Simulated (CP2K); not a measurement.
Two runs for the O K edge of carbon monoxide. Run A: CP2K XAS_TDP, all-electron GAPW, PBEh(45%), aug-cc-pVTZ, TDA, no relativity. Run B differs in one setting.

First lines with a strength over 0.0015. A:

| atom | energy (eV) | states | strength, one atom |
| --- | --- | --- | --- |
| O2 (bonded to C) | 529.11 | 2 | 0.0844 |
|  | 537.00 | 1 | 0.0027 |
|  | 537.31 | 2 | 0.0105 |
|  | 541.35 | 1 | 0.0184 |
|  | 542.41 | 2 | 0.0075 |

B:

| atom | energy (eV) | states | strength, one atom |
| --- | --- | --- | --- |
| O2 (bonded to C) | 531.58 | 2 | 0.0888 |
|  | 536.61 | 1 | 0.0017 |
|  | 539.54 | 1 | 0.0032 |
|  | 539.87 | 2 | 0.0107 |
|  | 543.87 | 1 | 0.0195 |

Q: Which was it: the functional, GW2X switched on, the basis, scalar relativity switched on?

The functional (functional from PBEh(45%) to BHandHLYP; the lines alone don't name the new value). A functional moves all lines by electronvolts and changes their spacings and strengths. Against PBEh(45%) in aug-cc-pVTZ, the leading line moves by +2.47 eV, to 531.58 eV; the strength of O2's goes from 0.0844 to 0.0888. The next line of O2 over the strength cut lies 5.03 eV higher, against 7.89.

Run times and hardware (CP2K, core-level spectrum, CO, 2 atoms, basis aug-cc-pVTZ), all on 2 threads of Arm Neoverse V2, shared host:

| level | wall time |
| --- | --- |
| PBEh(45%), all-electron | 17 s |
| BHandHLYP, all-electron | 17 s |

[Hosts, paths, dates, database ids (printed as entryN), source tags and the programs' standing remarks are cut or masked in the printed files.]
